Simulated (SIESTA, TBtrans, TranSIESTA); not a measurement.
## 11 atomic layers of AlP(001), P-terminated, between Al(100) leads (relaxed at zero bias, lead layers held): electron transport

Aim: how much does the transmission of 11 atomic layers of AlP(001), P-terminated, between Al(100) leads (relaxed at zero bias, lead layers held) hang on the level of theory, and what does each level cost? The current runs along the third cell vector; the first and last atoms are layers of the leads.

Method: PBE, numerical atomic orbitals (DZP), PseudoDojo norm-conserving files converted to PSML; other levels are named step by step, in the first sound run; inputs show where later runs differ, in SIESTA 5.4.2, TranSIESTA 5.4.2 and TBtrans 5.4.2.

### Step 1. The structure

The cell holds 37 atoms: 31 Al and 6 P. Cell: a = 4.040 Å, b = 4.040 Å, c = 39.998 Å, α = 90.0°, β = 90.0°, γ = 90.0°. Regions: left electrode layer, 8 atoms (8 Al); scattering region, 21 atoms (15 Al and 6 P); right electrode layer, 8 atoms (8 Al). The structure's axis is c.

### Step 2. Relaxation with the leads held

Contact distances set the coupling to the leads, so they are relaxed before any transport step; the lead layers are held so that they stay copies of the electrode cell.

Input file RELAX.fdf:

```
SystemLabel RELAX
NumberOfAtoms 37
NumberOfSpecies 2
%block ChemicalSpeciesLabel
  1 13 Al
  2 15 P
%endblock ChemicalSpeciesLabel
LatticeConstant 1.0 Ang
%block LatticeVectors
  4.040000 0.000000 0.000000
  0.000000 4.040000 0.000000
  0.000000 0.000000 39.997954
%endblock LatticeVectors
AtomicCoordinatesFormat Ang
%block AtomicCoordinatesAndAtomicSpecies
  0.000000 0.000000 1.010000 1
  2.020000 2.020000 1.010000 1
  2.020000 0.000000 3.030000 1
  0.000000 2.020000 3.030000 1
  0.000000 0.000000 5.050000 1
  2.020000 2.020000 5.050000 1
  2.020000 0.000000 7.070000 1
  0.000000 2.020000 7.070000 1
  0.000000 0.000000 9.090000 1
  2.020000 2.020000 9.090000 1
  2.020000 0.000000 11.110000 1
  0.000000 2.020000 11.110000 1
  0.000000 0.000000 12.330328 2
  2.020000 0.000000 13.662058 1
  2.020000 2.020000 14.993788 2
  0.000000 2.020000 16.325517 1
  0.000000 0.000000 17.657247 2
  2.020000 0.000000 18.988977 1
  2.020000 2.020000 20.320707 2
  0.000000 2.020000 21.652437 1
  0.000000 0.000000 22.984167 2
  2.020000 0.000000 24.315897 1
  2.020000 2.020000 25.647627 2
  2.020000 0.000000 26.867954 1
  0.000000 2.020000 26.867954 1
  0.000000 0.000000 28.887954 1
  2.020000 2.020000 28.887954 1
  2.020000 0.000000 30.907954 1
  0.000000 2.020000 30.907954 1
  0.000000 0.000000 32.927954 1
  2.020000 2.020000 32.927954 1
  2.020000 0.000000 34.947954 1
  0.000000 2.020000 34.947954 1
  0.000000 0.000000 36.967954 1
  2.020000 2.020000 36.967954 1
  2.020000 0.000000 38.987954 1
  0.000000 2.020000 38.987954 1
%endblock AtomicCoordinatesAndAtomicSpecies
XC.Functional GGA
XC.Authors PBE
PAO.BasisSize DZP
PAO.EnergyShift 0.01 Ry
PAO.SplitNorm 0.15
Mesh.Cutoff 250 Ry
ElectronicTemperature 800 K
Spin non-polarized
MaxSCFIterations 70
SCF.MustConverge true
SCF.DM.Tolerance 0.001
SCF.H.Tolerance 0.01 eV
SCF.Mixer.Method Pulay
SCF.Mixer.Weight 0.05
SCF.Mixer.History 10
WriteMullikenPop 1
%block kgrid.MonkhorstPack
  4 0 0 0.0
  0 4 0 0.0
  0 0 1 0.0
%endblock kgrid.MonkhorstPack
Diag.ParallelOverK true
MD.TypeOfRun Broyden
MD.Steps 16
MD.MaxForceTol 0.08 eV/Ang
MD.MaxDispl 0.15 Ang
Geometry.Must.Converge false
WriteForces true
WriteMDXmol true
%block Geometry.Constraints
  atom [1 -- 8]
  atom [30 -- 37]
%endblock Geometry.Constraints
```

Command:

```console
OMP_NUM_THREADS=1 mpirun -n 4 siesta RELAX.fdf > relax.out
```

The log of the run:

```text
[set-up: chosen lines alone; mixer, timer, moment and ruler lines and repeats of a warning are left out throughout]
                           *  WELCOME TO SIESTA  *
reinit: Reading from file RELAX.fdf
reinit: System Label: RELAX
%block PAO.Basis                 # Define Basis set
# WARNING: This information might be incomplete!
Al                    2                    # Species label, number of l-shells
 n=3   0   2                         # n, l, Nzeta
   6.130      4.449
   1.000      1.000
 n=3   1   2 P   1                   # n, l, Nzeta, Polarization, NzetaPol
   7.969      5.883
   1.000      1.000
P                     2                    # Species label, number of l-shells
 n=3   0   2                         # n, l, Nzeta
   4.859      3.414
   1.000      1.000
 n=3   1   2 P   1                   # n, l, Nzeta, Polarization, NzetaPol
   6.081      4.321
   1.000      1.000
%endblock PAO.Basis
siesta: System type = bulk
initatomlists: Number of atoms, orbitals, and projectors:     37   481   666
redata: Spin configuration                          = none
redata: Mesh Cutoff                                 =   250.0000 Ry
redata: Max. number of SCF Iter                     =       70
Total number of electrons:   123.000000
siesta: k-grid: Number of k-points = 11
  [ 1 -- 8 ]
  [ 30 -- 37 ]
                        Begin Broyden opt. move =      0
Attempting to read DM from file... Failed...
InitMesh: MESH = 40 x 40 x 384 = 614400
InitMesh: Mesh cutoff (required, used) =   250.000   254.735 Ry
[...]
iscf     Eharris(eV)        E_KS(eV)     FreeEng(eV)     dDmax    Ef(eV) dHmax(eV)
   scf:    1    -2932.818287    -3061.876797    -3062.063929  1.793217 -4.600680 30.110707
   scf:    2    -1698.806049    -2680.661594    -2680.920588  0.147898 -4.178161145.561330
   scf:    3    -3001.745699    -3080.845066    -3081.035082  0.133761 -4.463483 14.370785
   scf:    4    -3085.991865    -3084.420284    -3084.614127  0.008324 -4.418918  3.687923
   scf:    5    -3084.233788    -3084.755119    -3084.955330  0.010604 -4.368782  2.914248
   scf:    6    -3084.963691    -3084.914754    -3085.113600  0.004045 -4.382303  0.937850
   scf:    7    -3085.033310    -3084.984511    -3085.185073  0.008443 -4.378556  1.295824
   scf:    8    -3085.067777    -3085.034403    -3085.236376  0.007266 -4.375862  1.004317
   scf:    9    -3084.887808    -3085.032356    -3085.234149  0.013347 -4.390312  1.493438
   scf:   10    -3085.074907    -3085.091168    -3085.294390  0.003663 -4.378316  0.187739
   scf:   11    -3085.095513    -3085.093587    -3085.296846  0.002369 -4.376944  0.210972
   scf:   12    -3085.095116    -3085.094399    -3085.297667  0.001180 -4.376866  0.195245
[... 116 or more further cycles, with the geometry moves between them ...]
   scf:   14    -3086.788542    -3086.788617    -3086.970179  0.000071 -4.433320  0.005917
SCF Convergence by DM+H criterion
max |DM_out - DM_in|         :     0.0000712722
max |H_out - H_in|      (eV) :     0.0059174401
SCF cycle converged after 14 iterations
[...]
siesta: E_KS(eV) =            -3086.7886
[...]
Max    0.087321    constrained
[...]
Begin Broyden opt. move =      9
[...]
InitMesh: MESH = 40 x 40 x 384 = 614400
InitMesh: Mesh cutoff (required, used) =   250.000   254.735 Ry
[...]
iscf     Eharris(eV)        E_KS(eV)     FreeEng(eV)     dDmax    Ef(eV) dHmax(eV)
   scf:    1    -3060.348469    -3078.021856    -3078.199834  0.019721 -4.462769 21.477539
   scf:    2   271899.424962    88245.073932    88244.912930  6.059283-10.192666**********
   scf:    3    -4089.340607    -3083.924521    -3084.110545  6.055499 -4.414356 11.384410
   scf:    4    -3087.661427    -3086.615230    -3086.797710  0.009130 -4.424269  2.863884
   scf:    5    -3086.532372    -3086.703767    -3086.886639  0.001924 -4.422812  1.960492
   scf:    6    -3086.790138    -3086.785777    -3086.967738  0.001386 -4.427353  0.235988
   scf:    7    -3086.789975    -3086.789171    -3086.971053  0.000788 -4.429172  0.094980
   scf:    8    -3086.789669    -3086.789511    -3086.971343  0.000225 -4.429973  0.064660
   scf:    9    -3086.789375    -3086.789570    -3086.971395  0.000107 -4.430330  0.050026
   scf:   10    -3086.789633    -3086.789621    -3086.971455  0.000050 -4.430363  0.010521
   scf:   11    -3086.789599    -3086.789612    -3086.971463  0.000048 -4.430379  0.003957
SCF Convergence by DM+H criterion
max |DM_out - DM_in|         :     0.0000484287
max |H_out - H_in|      (eV) :     0.0039574432
SCF cycle converged after 11 iterations
[...]
siesta: E_KS(eV) =            -3086.7896
[...]
Max    0.052994    constrained
[...]
outcoor: Relaxed atomic coordinates (Ang):
[...]
siesta: Final energy (eV):
siesta:  Band Struct. =   -1155.652922
siesta:       Kinetic =    1130.889799
siesta:       Hartree =     199.520262
siesta:         Edftu =       0.000000
siesta:       Eso     =       0.000000
siesta:    Ext. field =       0.000000
siesta:         Exch. =   -1082.979673
siesta:         Corr. =    -167.841059
siesta:     Bulk bias =       0.000000
siesta:   Exch.-corr. =   -1250.820733
siesta:  Ion-electron =   -1404.120812
siesta:       Ion-ion =   -1762.258128
siesta:       Ekinion =       0.000000
siesta: D3 dispersion =       0.000000
siesta:         Total =   -3086.789612
siesta:         Fermi =      -4.430379
[...]
WARNING: BASIS_ENTHALPY and BASIS_HARRIS_ENTHALPY files are deprecated. They will be removed in future releases.
[...]
Job completed
Job completed
```

It took 15 min on 4 MPI ranks of Arm Neoverse V1, shared host; peak memory 1.8 GiB.

Step by step:

| step | energy less that of the first step (eV) |
| --- | --- |
| 1 | 0.0000 |
| 2 | -0.7373 |
| 3 | -1.4795 |
| 4 | -1.5285 |
| 5 | -1.6333 |
| 6 | -1.6209 |
| 7 | -1.6749 |
| 8 | -1.6841 |
| 9 | -1.6923 |

The atoms that moved most (Å):

| atom | dx | dy | dz | length |
| --- | --- | --- | --- | --- |
| Al24 | 0.000 | 0.000 | 0.291 | 0.291 |
| Al11 | 0.000 | 0.000 | -0.280 | 0.280 |
| Al27 | 0.000 | 0.000 | 0.185 | 0.185 |
| Al14 | 0.000 | 0.000 | 0.164 | 0.164 |
| Al22 | 0.000 | 0.000 | -0.161 | 0.161 |
| P13 | 0.000 | 0.000 | 0.158 | 0.158 |
| Al9 | 0.000 | 0.000 | -0.158 | 0.158 |
| Al25 | 0.000 | 0.000 | 0.155 | 0.155 |

Final coordinates:

```xyz
37
Lattice="4.0400 0.0000 0.0000 0.0000 4.0400 0.0000 0.0000 0.0000 39.9980" Properties=species:S:1:pos:R:3 pbc="T T T"
Al    0.0000    0.0000    1.0100
Al    2.0200    2.0200    1.0100
Al    2.0200    0.0000    3.0300
Al    0.0000    2.0200    3.0300
Al    0.0000    0.0000    5.0500
Al    2.0200    2.0200    5.0500
Al    2.0200    0.0000    7.0700
Al    0.0000    2.0200    7.0700
Al    0.0000    0.0000    8.9317
Al    2.0200    2.0200    9.0495
Al    2.0200    0.0000   10.8296
Al    0.0000    2.0200   10.9633
P     0.0000    0.0000   12.4888
Al    2.0200    0.0000   13.8262
P     2.0200    2.0200   15.1064
Al    0.0000    2.0200   16.4024
P     0.0000    0.0000   17.6939
Al    2.0200    0.0000   18.9891
P     2.0200    2.0200   20.2845
Al    0.0000    2.0200   21.5758
P     0.0000    0.0000   22.8728
Al    2.0200    0.0000   24.1549
P     2.0200    2.0200   25.4969
Al    2.0200    0.0000   27.1585
Al    0.0000    2.0200   27.0227
Al    0.0000    0.0000   28.9469
Al    2.0200    2.0200   29.0726
Al    2.0200    0.0000   30.9597
Al    0.0000    2.0200   30.9734
Al    0.0000    0.0000   32.9280
Al    2.0200    2.0200   32.9280
Al    2.0200    0.0000   34.9480
Al    0.0000    2.0200   34.9480
Al    0.0000    0.0000   36.9680
Al    2.0200    2.0200   36.9680
Al    2.0200    0.0000   38.9880
Al    0.0000    2.0200   38.9880
```

Numbers from this step:

| Quantity | Value |
| --- | --- |
| free energy | -3086.9715 eV |
| Fermi energy | -4.430 eV |
| orbitals | 481 |
| largest force component on a free atom | 0.05299 eV/Å |
| geometry steps | 10 |

The path lists 9 of the run's 10 geometries; the energy of the last one is missing from the table. From the first geometry to the last the energy changes by -1.69 eV.

### Step 3. One principal layer of the lead

This step: PBE, numerical atomic orbitals (DZP), PseudoDojo norm-conserving files converted to PSML; periodic bulk run (SIESTA 5.4.2).

System of this step: principal layer of the lead. It takes space group Fm-3m (No. 225, cubic). Conventional cell: a = 4.040 Å, b = 4.040 Å, c = 4.040 Å, α = 90.00°, β = 90.00°, γ = 90.00°. Nearest to Al lie 12 Al at 2.86 Å.

The half-infinite leads enter through self-energies, which come from the Hamiltonian of one bulk principal layer. This run also gives the lead's Fermi level, to which the junction is matched.

Input file ELEC.fdf:

```
SystemLabel ELEC
NumberOfAtoms 8
NumberOfSpecies 2
%block ChemicalSpeciesLabel
  1 13 Al
  2 15 P
%endblock ChemicalSpeciesLabel
LatticeConstant 1.0 Ang
%block LatticeVectors
  4.040000 0.000000 0.000000
  0.000000 4.040000 0.000000
  0.000000 0.000000 8.080000
%endblock LatticeVectors
AtomicCoordinatesFormat Ang
%block AtomicCoordinatesAndAtomicSpecies
  0.000000 0.000000 1.010000 1
  2.020000 2.020000 1.010000 1
  2.020000 0.000000 3.030000 1
  0.000000 2.020000 3.030000 1
  0.000000 0.000000 5.050000 1
  2.020000 2.020000 5.050000 1
  2.020000 0.000000 7.070000 1
  0.000000 2.020000 7.070000 1
%endblock AtomicCoordinatesAndAtomicSpecies
XC.Functional GGA
XC.Authors PBE
PAO.BasisSize DZP
PAO.EnergyShift 0.01 Ry
PAO.SplitNorm 0.15
Mesh.Cutoff 250 Ry
ElectronicTemperature 300 K
Spin non-polarized
MaxSCFIterations 200
SCF.MustConverge true
SCF.DM.Tolerance 0.0001
SCF.H.Tolerance 0.001 eV
SCF.Mixer.Method Pulay
SCF.Mixer.Weight 0.05
SCF.Mixer.History 10
WriteMullikenPop 1
%block kgrid.MonkhorstPack
  6 0 0 0.0
  0 6 0 0.0
  0 0 12 0.0
%endblock kgrid.MonkhorstPack
Diag.ParallelOverK true
TS.HS.Save true
TS.DE.Save true
```

Command:

```console
OMP_NUM_THREADS=1 mpirun -n 4 siesta ELEC.fdf > dzp.lead.out
```

The log of the run:

```text
[set-up: chosen lines alone; mixer, timer, moment and ruler lines and repeats of a warning are left out throughout]
                           *  WELCOME TO SIESTA  *
reinit: Reading from file ELEC.fdf
reinit: System Label: ELEC
%block PAO.Basis                 # Define Basis set
# WARNING: This information might be incomplete!
Al                    2                    # Species label, number of l-shells
 n=3   0   2                         # n, l, Nzeta
   6.130      4.449
   1.000      1.000
 n=3   1   2 P   1                   # n, l, Nzeta, Polarization, NzetaPol
   7.969      5.883
   1.000      1.000
P                     2                    # Species label, number of l-shells
 n=3   0   2                         # n, l, Nzeta
   4.859      3.414
   1.000      1.000
 n=3   1   2 P   1                   # n, l, Nzeta, Polarization, NzetaPol
   6.081      4.321
   1.000      1.000
%endblock PAO.Basis
siesta: System type = bulk
initatomlists: Number of atoms, orbitals, and projectors:      8   104   144
redata: Spin configuration                          = none
redata: Mesh Cutoff                                 =   250.0000 Ry
redata: Max. number of SCF Iter                     =      200
Total number of electrons:    24.000000
siesta: k-grid: Number of k-points = 240
Attempting to read DM from file... Failed...
InitMesh: MESH = 40 x 40 x 80 = 128000
InitMesh: Mesh cutoff (required, used) =   250.000   270.931 Ry
[...]
iscf     Eharris(eV)        E_KS(eV)     FreeEng(eV)     dDmax    Ef(eV) dHmax(eV)
   scf:    1     -481.147453     -503.927967     -503.934784  1.649032 -4.636095  0.067310
   scf:    2     -503.929776     -503.928872     -503.935675  0.001825 -4.638046  0.063763
   scf:    3     -503.944680     -503.936961     -503.943513  0.031350 -4.674438  0.000718
   scf:    4     -503.936961     -503.936961     -503.943513  0.000088 -4.674454  0.000393
SCF Convergence by DM+H criterion
max |DM_out - DM_in|         :     0.0000877021
max |H_out - H_in|      (eV) :     0.0003925627
SCF cycle converged after 4 iterations
[...]
siesta: E_KS(eV) =             -503.9370
[...]
Max    0.000000    constrained
[...]
siesta: Final energy (eV):
siesta:  Band Struct. =    -218.886643
siesta:       Kinetic =     184.733382
siesta:       Hartree =       0.758934
siesta:         Edftu =       0.000000
siesta:       Eso     =       0.000000
siesta:    Ext. field =       0.000000
siesta:         Exch. =    -201.165648
siesta:         Corr. =     -34.619771
siesta:     Bulk bias =       0.000000
siesta:   Exch.-corr. =    -235.785420
siesta:  Ion-electron =    -168.999287
siesta:       Ion-ion =    -284.644571
siesta:       Ekinion =       0.000000
siesta: D3 dispersion =       0.000000
siesta:         Total =    -503.936961
siesta:         Fermi =      -4.674454
[...]
WARNING: BASIS_ENTHALPY and BASIS_HARRIS_ENTHALPY files are deprecated. They will be removed in future releases.
[...]
Mulliken Atomic Populations:
Atom #   charge [q] valence [e]  Species
     1     0.000000    3.000000  Al
     2     0.000000    3.000000  Al
     3     0.000000    3.000000  Al
     4    -0.000000    3.000000  Al
     5     0.000000    3.000000  Al
     6    -0.000000    3.000000  Al
     7    -0.000000    3.000000  Al
     8    -0.000000    3.000000  Al
--------------------
 Total     0.000000
[...]
Job completed
Job completed
```

Elapsed: 15 s, on 4 MPI ranks; peak memory 0.85 GiB.

Numbers from this step:

| Property | Result |
| --- | --- |
| free energy | -503.9435 eV |
| Fermi energy | -4.674 eV |
| orbitals | 104 |
| largest coupling past the next principal layer | 0 eV |

SIESTA lists orbital radii in bohr. The longest on the lead's atoms, 7.97 bohr, is 4.22 Å, so two such orbitals overlap up to 8.43 Å; the nearest atoms of layers two apart are 10.30 Å apart. The projectors of the pseudopotentials let the Hamiltonian reach a little farther than the overlap.

A principal layer may touch only the next one. The stored Hamiltonian has no element past the next layer.

[end of part 1 of 4]

[Logs are printed without paths, hosts, clocks, repeated set-up lines and the standing remarks that a program may print on its own settings, such as how far it seeks lower states.]

[Hosts, paths, dates, database ids (printed as entryN), source tags and the programs' standing remarks are cut or masked in the printed files.]

[The hand estimate by Mott's formula is printed only where it lies within 25 % of the full integral.]
